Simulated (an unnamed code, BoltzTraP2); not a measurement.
**Cu3OF (invented, antiperovskite type): deformation potentials from strained cells**

Aim: how do the band edges of Cu3OF (invented, antiperovskite type) move and split under small strains? The cell was relaxed beforehand at this level; its volume lies 33.4 % under that of the starting entry.

Main program and level: unnamed code; DFT LDA, scalar-relativistic, plane waves, PAW.

## Step 1: The structure

The structure is cubic, space group Pm-3m (No. 221). The conventional cell has a = 3.790 Å, b = 3.790 Å, c = 3.790 Å, α = 90.00°, β = 90.00°, γ = 90.00°. F has 12 Cu at 2.68 Å nearest. Nearest to O lie 6 Cu at 1.90 Å. Nearest to Cu lie 2 O at 1.90 Å. Farther neighbours and most contacts between anions are not listed.

## Step 2: Tight relaxation

The runs that follow take small differences, which need a base closer to rest than an ordinary relaxation gives.

The input, input.yaml:

```yaml
crystal:
  lattice:
    - [3.7901768935, 0.0, 0.0]
    - [0.0, 3.7901768935, 0.0]
    - [0.0, 0.0, 3.7901768935]
  atoms:
    - { symbol: F, position: [0.0, 0.0, 0.0] }
    - { symbol: O, position: [0.5, 0.5, 0.5] }
    - { symbol: Cu, position: [0.5, 0.5, 0.0] }
    - { symbol: Cu, position: [0.5, 0.0, 0.5] }
    - { symbol: Cu, position: [0.0, 0.5, 0.5] }
kpoints:
  mp_grid: { grid: [10, 10, 10] }
hamiltonian:
  xc: lda
scf:
  occupations: { method: gaussian, width: 0.01 }
output:
  forces: true
  stress: true
  eigenvalues: true
relax:
  adjacent_minimum: "off"
  f_tol: 0.001
  max_steps: 60
  cell: { stress_tol: 0.01 }
```

On the command line:

```sh
> dft run input.yaml --threads 4 --pin off --max-ram 9216MiB --backend cpu --events-out ev --progress --plain --runs-dir out
```

Numbers of over 12 decimals in the logs are rounded to 6 here.

What it wrote:

```text
Engine: dft, x86_64-unknown-linux-gnu
Pseudopotentials: kind: paw
Pseudopotential: F, paw, valence charge 7, recommended cutoff 420 eV (normal), F.paw
Pseudopotential: O, paw, valence charge 6, recommended cutoff 420 eV (normal), O.paw
Pseudopotential: Cu, paw, valence charge 19, recommended cutoff 420 eV (normal), Cu.paw
Functional definition: SPW92
  exchange = slater_x
  correlation = pw_c
[...]
F+E_penalty+E_count = -21012.75939594 eV   max|allowed force component| = 1.875e-29 eV/Å   (the final SCF, on the basis selected at the relaxed cell)
  cell:  # Å, volume = 54.4341 Å³
    - [3.789865, 0, 0]
    - [0, 3.789865, 0]
    - [0, 0, 3.789865]
  atoms:
    - { symbol: F, position: [0, 0, 0] }
    - { symbol: O, position: [0.5, 0.5, 0.5] }
    - { symbol: Cu, position: [0.5, 0.5, 0] }
    - { symbol: Cu, position: [0.5, 0, 0.5] }
    - { symbol: Cu, position: [0, 0.5, 0.5] }
[key lines of the parts left out:]
SCF converged after 9 iterations
Free energy (F): -21012.759396 eV
Fermi energy:    12.240379 eV
P = ⅓ Tr σ = -0.0016 GPa (-0.016 kbar)
```

Run time: 8.3 s. Hardware: 4 threads of Intel Xeon Platinum 8375C at 2.90GHz (Ice Lake), shared host; peak memory 0.48 GiB.

This run has no spin polarisation, although Cu can carry a moment.

Little changed from the start: no atom moved by 0.005 Å and no cell edge by 0.1 %.

This step gave:

| Item | Value |
| --- | --- |
| free energy | -21012.7594 eV |
| pressure | -0.001615 GPa |
| energy per atom | -4202.5519 eV |
| volume per atom | 10.89 Å³ |
| VBM k | -0.5, -0.5, -0.5 |
| CBM k | 0, 0, 0 |
| gap on the ground-state mesh | 0.1620 eV |
| direct gap on the ground-state mesh | 1.347 eV |

## Step 3: Effective masses

Central differences along 13 directions give the curvature at each extremum. Two step lengths are used, which the caption names.

The input, input.yaml:

```yaml
crystal:
  lattice:
    - [3.7898653486, 0.0, 0.0]
    - [0.0, 3.7898653486, 0.0]
    - [0.0, 0.0, 3.7898653486]
  atoms:
    - { symbol: F, position: [0.0, 0.0, 0.0] }
    - { symbol: O, position: [0.5, 0.5, 0.5] }
    - { symbol: Cu, position: [0.5, 0.5, 0.0] }
    - { symbol: Cu, position: [0.5, 0.0, 0.5] }
    - { symbol: Cu, position: [0.0, 0.5, 0.5] }
kpoints:
  mp_grid: { grid: [10, 10, 10] }
hamiltonian:
  xc: lda
scf:
  occupations: { method: gaussian, width: 0.01 }
  n_extra_bands: 11
output:
  eigenvalues: true
  eigenstates:
    kpoints:
      - [0.0, 0.0, 0.0]
      - [0.004825406, 0.0, 0.0]
      - [0.0, 0.004825406, 0.0]
      - [0.0, 0.0, 0.004825406]
      - [0.003412078, 0.003412078, 0.0]
      - [0.003412078, -0.003412078, 0.0]
      - [0.003412078, 0.0, 0.003412078]
      - [0.003412078, 0.0, -0.003412078]
      [... 98 more points cut here ...]
checkpoint:
  read: start.run
  write: ck
  compress: false
  write_wavefunctions: false
  write_every: 100000
```

What it wrote:

```text
[...]
Crystal: 5 atoms, lattice volume = 54.434 Å³
Basis set: ecut = 420 eV, 1045 PW (Γ)
Bands: 46, of which v1, the nominal top of the filled ones, is band 35 counted from 1 (34 counted from 0)
Symmetry: 48 space group operations
[...]
k-points: 56 of 1000
[...]
--- Band table (eV; the first three rows and the last of 56) ---
  k-point 0: bands = [... 31 lower, 10.9347, 10.9347, 10.9347, 10.9741, 12.3211, 17.6590, 17.6590, 19.8512, ... 7 higher]
  k-point 1: bands = [... 31 lower, 10.9174, 10.9174, 10.9348, 10.9470, 12.4346, 17.3395, 17.7171, 19.8735, ... 7 higher]
  k-point 2: bands = [... 31 lower, 10.8664, 10.8664, 10.8675, 10.9349, 12.7698, 16.7146, 17.8975, 19.9476, ... 7 higher]
  k-point 55: bands = [... 31 lower, 10.8877, 12.1590, 12.1590, 12.1590, 15.7765, 15.7765, 15.7765, 18.4896, ... 7 higher]
[key lines of the parts left out:]
SCF converged after 6 iterations
Free energy (F): -21012.759396 eV
Fermi energy:    12.240379 eV
```

Elapsed: 4.2 s, on 4 threads; peak memory 0.47 GiB.

This step gave:

| Quantity | Value |
| --- | --- |
| gap | 0.162 eV |
| least direct gap at the extrema | 1.347 eV |

Principal masses from central differences at 0.008 and 0.03 1/Å; none where several bands meet, where no mass tensor could be fitted or where the gap at the point is too small for a parabola. Band extrema:

| band | point | k1 | k2 | k3 | valleys in the zone | degeneracy | E - E_VBM (eV) | direct gap there (eV) | m1 (m_e) | m2 (m_e) | m3 (m_e) | DOS mass of one valley (m_e) | conductivity mass (m_e) | non-parabolicity (1/eV) |
| --- | --- | --- | --- | --- | --- | --- | --- | --- | --- | --- | --- | --- | --- | --- |
| conduction | Γ | 0 | 0 | 0 | 1 | 1 | 0.162 | 1.347 | 0.93 | 0.93 | 0.93 | 0.93 | 0.93 | - |
| valence | R | -0.5 | -0.5 | -0.5 | 1 | 3 | 0 | 3.618 | - | - | - | - | - | - |

The refined gap is 0.162 eV, within a few meV of the value on the ground-state mesh. The valence top is threefold here, which spin–orbit coupling would split.

## Step 4: Strained cell: uniform, +0.5 %

Uniform scaling of the cell gives the volume potentials and the stiffness against it.

The cell differs from the one that the last finished run ended in (a 3.790 → 3.809 Å, b 3.790 → 3.809 Å, c 3.790 → 3.809 Å).

The input, input.yaml:

```yaml
crystal:
  lattice:
    - [3.8088146754, 0.0, 0.0]
    - [0.0, 3.8088146754, 0.0]
    - [0.0, 0.0, 3.8088146754]
  atoms:
    - { symbol: F, position: [0.0, 0.0, 0.0] }
    - { symbol: O, position: [0.5, 0.5, 0.5] }
    - { symbol: Cu, position: [0.5, 0.5, 0.0] }
    - { symbol: Cu, position: [0.5, 0.0, 0.5] }
    - { symbol: Cu, position: [0.0, 0.5, 0.5] }
kpoints:
  mp_grid: { grid: [8, 8, 8] }
hamiltonian:
  xc: lda
scf:
  occupations: { method: gaussian, width: 0.01 }
  n_extra_bands: 9
output:
  forces: true
  stress: true
  eigenvalues: true
  eigenstates: { kpoints: [[0.0, 0.0, 0.0], [0.5, 0.5, 0.5]] }
  write_potential: true
  volumetric_format: npy
```

What it wrote:

```text
[...]
Crystal: 5 atoms, lattice volume = 55.255 Å³
Basis set: ecut = 420 eV, 1045 PW (Γ)
Bands: 44, of which v1, the nominal top of the filled ones, is band 35 counted from 1 (34 counted from 0)
Symmetry: 48 space group operations
[...]
k-points: 35 of 512
[...]
k-point 0: bands = [... 31 lower, 10.6738, 10.6738, 10.6738, 10.7120, 11.9929, 17.3140, 17.3140, 19.5112, ... 5 higher]
  k-point 1: bands = [... 31 lower, 10.6473, 10.6473, 10.6709, 10.6738, 12.1694, 16.8571, 17.4049, 19.5469, ... 5 higher]
  k-point 2: bands = [... 31 lower, 10.5525, 10.5708, 10.5708, 10.6740, 12.6664, 16.0631, 17.6912, 19.6732, ... 5 higher]
  k-point 34: bands = [... 31 lower, 10.6278, 11.8695, 11.8695, 11.8695, 15.4873, 15.4873, 15.4873, 18.1227, ... 5 higher]
[key lines of the parts left out:]
SCF converged after 9 iterations
Free energy (F): -21012.753640 eV
Fermi energy:    11.931644 eV
P = ⅓ Tr σ = -2.1070 GPa (-21.070 kbar)
```

Wall time 2 s (4 threads); peak memory 0.44 GiB; 6.6 s of CPU time.

From the run's Fermi level; bands 1 to 35 are filled. Levels at the listed points:

| k1 | k2 | k3 | band 33 (eV) | band 34 (eV) | band 35 (eV) | band 36 (eV) | band 37 (eV) | band 38 (eV) |
| --- | --- | --- | --- | --- | --- | --- | --- | --- |
| 0 | 0 | 0 | -1.258 | -1.258 | -1.22 | 0.0612 | 5.382 | 5.382 |
| 0.5 | 0.5 | 0.5 | -0.0621 | -0.0621 | -0.0621 | 3.556 | 3.556 | 3.556 |

The pressure is -2.11 GPa.

The run ends at a pressure of -2.11 GPa.

## Step 5: Strained cell: uniform, -0.5 %

The opposite sign, so that central differences cancel the even orders.

The cell differs from the one that the last finished run ended in (a 3.809 → 3.771 Å, b 3.809 → 3.771 Å, c 3.809 → 3.771 Å).

Edit input.yaml of step 4 so:

```diff
@@ -2,5 +2,5 @@
   lattice:
-    - [3.8088146754, 0.0, 0.0]
-    - [0.0, 3.8088146754, 0.0]
-    - [0.0, 0.0, 3.8088146754]
+    - [3.7709160219, 0.0, 0.0]
+    - [0.0, 3.7709160219, 0.0]
+    - [0.0, 0.0, 3.7709160219]
   atoms:
```

What it wrote:

```text
[...]
Crystal: 5 atoms, lattice volume = 53.622 Å³
Basis set: ecut = 420 eV, 1021 PW (Γ)
Bands: 44, of which v1, the nominal top of the filled ones, is band 35 counted from 1 (34 counted from 0)
Symmetry: 48 space group operations
[...]
k-points: 35 of 512
[...]
k-point 0: bands = [... 31 lower, 11.2011, 11.2011, 11.2011, 11.2416, 12.6571, 18.0107, 18.0107, 20.1983, ... 5 higher]
  k-point 1: bands = [... 31 lower, 11.1734, 11.1734, 11.1982, 11.2012, 12.8360, 17.5388, 18.1022, 20.2330, ... 5 higher]
  k-point 2: bands = [... 31 lower, 11.0736, 11.0937, 11.0937, 11.2014, 13.3375, 16.7304, 18.3918, 20.3546, ... 5 higher]
  k-point 34: bands = [... 31 lower, 11.1528, 12.4547, 12.4547, 12.4547, 16.0718, 16.0718, 16.0718, 18.8639, ... 5 higher]
[key lines of the parts left out:]
SCF converged after 9 iterations
Free energy (F): -21012.753920 eV
Fermi energy:    12.556209 eV
P = ⅓ Tr σ = 2.2776 GPa (22.776 kbar)
```

Run time: 1.8 s. Hardware: 4 threads; peak memory 0.42 GiB; 5.8 s of CPU time.

From the run's Fermi level; bands 1 to 35 are filled. Levels at the listed points:

| k1 | k2 | k3 | band 33 (eV) | band 34 (eV) | band 35 (eV) | band 36 (eV) | band 37 (eV) | band 38 (eV) |
| --- | --- | --- | --- | --- | --- | --- | --- | --- |
| 0 | 0 | 0 | -1.355 | -1.355 | -1.315 | 0.1009 | 5.455 | 5.455 |
| 0.5 | 0.5 | 0.5 | -0.1015 | -0.1015 | -0.1015 | 3.516 | 3.516 | 3.516 |

The pressure is 2.28 GPa.

The run ends at a pressure of 2.28 GPa.

## Step 6: Strained cell: along z, +0.5 %

A stretch along z lowers the symmetry: it can split degenerate edges and shift valleys on the z axis against those on x and y.

The cell differs from the one that the last finished run ended in (a 3.771 → 3.790 Å, b 3.771 → 3.790 Å, c 3.771 → 3.809 Å).

Edit input.yaml of step 5 so:

```diff
@@ -2,5 +2,5 @@
   lattice:
-    - [3.7709160219, 0.0, 0.0]
-    - [0.0, 3.7709160219, 0.0]
-    - [0.0, 0.0, 3.7709160219]
+    - [3.7898653486, 0.0, 0.0]
+    - [0.0, 3.7898653486, 0.0]
+    - [0.0, 0.0, 3.8088146754]
   atoms:
```

What it wrote:

```text
[...]
Crystal: 5 atoms, lattice volume = 54.706 Å³
Basis set: ecut = 420 eV, 1045 PW (Γ)
Bands: 44, of which v1, the nominal top of the filled ones, is band 35 counted from 1 (34 counted from 0)
Symmetry: 16 space group operations
[...]
k-points: 75 of 512
[...]
k-point 0: bands = [... 31 lower, 10.8410, 10.8508, 10.8508, 10.8865, 12.2112, 17.5023, 17.5851, 19.6935, ... 5 higher]
  k-point 1: bands = [... 31 lower, 10.8238, 10.8238, 10.8411, 10.8439, 12.3861, 17.0450, 17.6756, 19.7948, ... 5 higher]
  k-point 2: bands = [... 31 lower, 10.7213, 10.7463, 10.7463, 10.8413, 12.8800, 16.2517, 17.9610, 19.9199, ... 5 higher]
  k-point 74: bands = [... 31 lower, 10.8018, 12.0604, 12.0631, 12.0631, 15.6427, 15.6980, 15.6980, 18.3173, ... 5 higher]
[key lines of the parts left out:]
SCF converged after 9 iterations
Free energy (F): -21012.758443 eV
Fermi energy:    12.137390 eV
P = ⅓ Tr σ = -0.7156 GPa (-7.156 kbar)
```

Wall time 2.9 s (4 threads); peak memory 0.5 GiB.

From the run's Fermi level; bands 1 to 35 are filled. Levels at the listed points:

| k1 | k2 | k3 | band 33 (eV) | band 34 (eV) | band 35 (eV) | band 36 (eV) | band 37 (eV) | band 38 (eV) |
| --- | --- | --- | --- | --- | --- | --- | --- | --- |
| 0 | 0 | 0 | -1.287 | -1.287 | -1.251 | 0.0738 | 5.365 | 5.448 |
| 0.5 | 0.5 | 0.5 | -0.077 | -0.0743 | -0.0743 | 3.505 | 3.561 | 3.561 |

The run ends at a pressure of -0.72 GPa.

## Step 7: Strained cell: along z, -0.5 %

The opposite sign, so that central differences cancel the even orders.

The cell differs from the one that the last finished run ended in (c 3.809 → 3.771 Å).

Edit input.yaml of step 6 so:

```diff
@@ -4,3 +4,3 @@
     - [0.0, 3.7898653486, 0.0]
-    - [0.0, 0.0, 3.8088146754]
+    - [0.0, 0.0, 3.7709160219]
   atoms:
```

What it wrote:

```text
[...]
Crystal: 5 atoms, lattice volume = 54.162 Å³
Basis set: ecut = 420 eV, 1037 PW (Γ)
Bands: 44, of which v1, the nominal top of the filled ones, is band 35 counted from 1 (34 counted from 0)
Symmetry: 16 space group operations
[...]
k-points: 75 of 512
[...]
k-point 0: bands = [... 31 lower, 11.0201, 11.0201, 11.0296, 11.0630, 12.4326, 17.7338, 17.8180, 19.9441, ... 5 higher]
  k-point 1: bands = [... 31 lower, 10.9929, 10.9929, 11.0211, 11.0296, 12.6133, 17.3461, 17.8257, 19.9792, ... 5 higher]
  k-point 2: bands = [... 31 lower, 10.9009, 10.9143, 10.9143, 11.0298, 13.1179, 16.5366, 18.1163, 20.1020, ... 5 higher]
  k-point 74: bands = [... 31 lower, 10.9762, 12.2563, 12.2563, 12.2592, 15.8557, 15.8557, 15.9117, 18.5887, ... 5 higher]
[key lines of the parts left out:]
SCF converged after 9 iterations
Free energy (F): -21012.758537 eV
Fermi energy:    12.345912 eV
P = ⅓ Tr σ = 0.7454 GPa (7.454 kbar)
```

Run time: 2.9 s. Hardware: 4 threads; peak memory 0.5 GiB; 9.9 s of CPU time.

From the run's Fermi level; bands 1 to 35 are filled. Levels at the listed points:

| k1 | k2 | k3 | band 33 (eV) | band 34 (eV) | band 35 (eV) | band 36 (eV) | band 37 (eV) | band 38 (eV) |
| --- | --- | --- | --- | --- | --- | --- | --- | --- |
| 0 | 0 | 0 | -1.326 | -1.316 | -1.283 | 0.0867 | 5.388 | 5.472 |
| 0.5 | 0.5 | 0.5 | -0.0897 | -0.0897 | -0.0867 | 3.51 | 3.51 | 3.566 |

The run ends at a pressure of 0.75 GPa.

[end of part 1 of 2]

[Launcher and loader lines and one remark on files are left out of these logs.]

[Logs are printed without paths, hosts, clocks, repeated set-up lines and the standing remarks that a program may print on its own settings, such as how far it seeks lower states.]

[Hosts, paths, dates, database ids (printed as entryN), source tags and the programs' standing remarks are cut or masked in the printed files.]
